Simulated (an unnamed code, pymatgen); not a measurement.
# What does Mg3NbBi look like in a diffractometer?

Space group P3m1 (no. 156), a = 4.7471 Å, c = 6.1274 Å.

| site | atom | x | y | z |
| --- | --- | --- | --- | --- |
| 1a | Bi | 0 | 0 | 0.8285 |
| 1b | Nb | 1/3 | 2/3 | 0.0648 |
| 1b | Mg | 1/3 | 2/3 | 0.5512 |
| 1a | Mg | 0 | 0 | 0.3180 |
| 1c | Mg | 2/3 | 1/3 | 0.2416 |

The structure is made up (other elements in a known structure type) and was relaxed with DFT (PBE) in that symmetry; it need not be stable.

Give the powder pattern for neutrons of λ = 2.52 Å, 2θ from 5° to 120° (lines of intensity 1 or more; isotropic B of 0.83 Å² (Bi), 1.09 Å² (Nb) and 1.09 Å² (Mg)).

```tsv
2θ (°)	d (Å)	I	hkl
23.733	6.1274	4.8	001
35.696	4.1111	15.2	100
43.318	3.4139	17.0	101
48.569	3.0637	1.1	002
61.716	2.4566	100.0	012
64.126	2.3735	85.9	110
69.402	2.2133	4.0	111
75.610	2.0555	4.2	200
80.564	1.9488	6.2	201
84.370	1.8763	3.0	112
87.077	1.8292	5.6	103
95.150	1.7069	56.1	202
108.367	1.5538	6.0	210
108.951	1.5482	3.7	113
110.680	1.5318	9.2	004
113.558	1.5062	9.7	211
```

The strongest lines are 012 at 61.72°, 110 at 64.13° and 202 at 95.15°. These are simulated lines (pymatgen; kinematic powder neutron diffraction, constant wavelength, bound coherent scattering lengths of natural elements, Lorentz factor 1/(sin² θ cos θ), nuclear scattering alone). In this Laue class inequivalent planes fall at the same angle; a line is named by one strong member, which may differ between radiations.

Run times and hardware (Mg3NbBi), all on 4 threads of Arm Neoverse V1, shared host:

| program | run | level | atoms | k-mesh | cutoff | wall time |
| --- | --- | --- | --- | --- | --- | --- |
| pymatgen | neutron powder pattern | – | – | – | – | 1.6 s |
| unnamed code | cell relaxation | PBE | 5 | 7×7×4 | 420 eV | 49 s |

[Logs are printed without paths, hosts, clocks, repeated set-up lines and the standing remarks that a program may print on its own settings, such as how far it seeks lower states.]

[A formula made up here can match a known compound.]
